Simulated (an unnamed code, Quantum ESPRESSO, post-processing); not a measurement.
Computed results, one entry a study.

## Ballistic transmission: vacuum gap of 4.0 Å between two Na(100) faces

The cell holds 16 atoms: 16 Na. Cell: a = 4.200 Å, b = 4.200 Å, c = 35.500 Å, α = 90.0°, β = 90.0°, γ = 90.0°. It derives from Na. Regions: left lead, 8 atoms (8 Na); right lead, 8 atoms (8 Na). The structure is stacked along c, and the current runs across the ab planes.

```yaml
method: plane-wave DFT, PBE, GBRV ultrasoft pseudopotentials (and 3 further levels or steps)
program: Quantum ESPRESSO 7.5, the unnamed code and post-processing
settings_of_one_run: cutoff 40 Ry, smearing, Marzari-Vanderbilt smearing, smearing width 0.01 Ry, SCF threshold 1.00e-7 Ry, gbrv-pbe-1.5 potentials, 6×6×1 k-mesh, mpi ranks 4, pools 2, omp threads 1
notes: The mean rests on 21 distinct points, the heaviest weighing 0.08, and the mesh was not tested, so even the second digit is unsure. The geometry is as built, not relaxed, and the leads are short. Semilocal functionals lack the image potential in a vacuum gap.
conductance_from_t_at_the_fermi_level_a_cell: 0.637 G₀
conductance_per_area: 280 S/μm²
lead_channels_per_spin: 1.21
the_same_conductance_by_dft: 0.638 G₀
```

The junction conducts 0.637 G₀ a cell at the Fermi level (PBE, GBRV ultrasoft). At the Fermi level the junction passes 53 % of what the leads offer.

Measured cost of this study's runs, whether or not they are used above (PBE, Na, 16 atoms), on shared hosts:

| program | run | k-mesh | cutoff | hardware | wall time |
| --- | --- | --- | --- | --- | --- |
| unnamed code | SCF and transmission | 6×6×1 | 420 eV | 4 threads of Arm Neoverse V2 | 56 s |

Each time is that of one step. Some steps read the files of earlier runs, which need not all be listed here.

[Logs are printed without paths, hosts, clocks, repeated set-up lines and the standing remarks that a program may print on its own settings, such as how far it seeks lower states.]

[Hosts, paths, dates, database ids (printed as entryN), source tags and the programs' standing remarks are cut or masked in the printed files.]

[Maps of the electrostatic potential energy from the unnamed code leave out the sawtooth potential of an applied field or a dipole correction, so their vacuum need not be flat; planar profiles and work functions include it.]
